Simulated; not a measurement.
# 1T-PtSe2 3 layers, AA: dipole of the cell against applied field, fitted and tested on a withheld row

System: 1T-PtSe2 3 layers, AA, 6 Se and 3 Pt in the cell. Cell as run: a = 3.748, b = 3.748, c = 30.411 Å, angles 90.0, 90.0, 120.0°, 9 atoms. From the study “3-layer 1T-PtSe2 (AA) in a perpendicular field”.

Method: plane-wave DFT, PBE-D3(BJ), built-in PAW; response to a field along the normal, atoms held. The program's warnings: xc potential rough in thin density. There is no gap over 0.03 eV, with or without the field. The main runs have no spin polarisation; a magnetic state could lie lower and would change these results. Spin-orbit coupling is left out, which matters for the bands of elements this heavy.

Computed values, one withheld:

```tsv
applied field (V/Å)	dipole of the cell (e·Å)
-0.4	-0.3880
-0.3	-0.2909
-0.2	-0.1939
-0.1	-0.0969
-0.05	-0.0485
0	0.0000
0.05	?
0.1	0.0969
0.2	0.1939
0.3	0.2909
0.4	0.3880
```

What dipole of the cell should the row at applied field = 0.05 V/Å hold? Fit a suitable law to the other rows.

**Law.** In a weak field the induced dipole is proportional to the field, so the points should lie on a straight line whose intercept is the permanent dipole. In symbols, p = c0 + c1 F, with dipole of the cell in e·Å.

**Fit.** Least squares on 10 rows: the means are -0.005 for F and -0.00485 for the value; the sums about the means are Sxx = 0.60225 and Sxy = 0.584063. So c1 = Sxy/Sxx = 0.969801 and c0 = -0.00485 − c1 × (-0.005) = -9.9626e-7.

```tsv
applied field (V/Å)	computed	fit	computed − fit
-0.4	-0.3880	-0.38792	-0.00008
-0.3	-0.2909	-0.29094	0.00004
-0.2	-0.1939	-0.19396	0.00006
-0.1	-0.0969	-0.09698	0.00008
-0.05	-0.0485	-0.04849	-0.00001
0	0.0000	0.00000	0.00000
0.1	0.0969	0.09698	-0.00008
0.2	0.1939	0.19396	-0.00006
0.3	0.2909	0.29094	-0.00004
0.4	0.3880	0.38792	0.00008
```

The slope, 0.97 e Å²/V, is the response of the cell; times 14.40 eV Å it is a polarisability volume α of 14 Å³. Over the cell's area of 12.16 Å², 4πα/A = 14.4 Å, which in a slab model is d (1 − 1/ε).

**Prediction.** At applied field = 0.05 V/Å the law predicts 0.04849 e·Å. The computed value is 0.0485 e·Å, within one unit of its last digit of the prediction. The row lies between fitted rows, so this is an interpolation. The miss is of the size of the rounding of the printed values.

Wall times in the study that this comes from, which may hold more runs than are used here (PBE-D3(BJ), PtSe2, 9 atoms, k-mesh 12×12×1, cutoff 420 eV), all on 4 threads of Arm Neoverse N1, shared host:

| run | runs | wall time |
| --- | --- | --- |
| SCF, bands and DOS | 1 | 87 s |
| SCF and bands | 10 | 90 to 92 s each |

[Logs are printed without paths, hosts, clocks, repeated set-up lines and the standing remarks that a program may print on its own settings, such as how far it seeks lower states.]

[Hosts, paths, dates, database ids (printed as entryN), source tags and the programs' standing remarks are cut or masked in the printed files.]

[Maps of the electrostatic potential energy from the program leave out the sawtooth potential of an applied field or a dipole correction, so their vacuum need not be flat; planar profiles and work functions include it.]
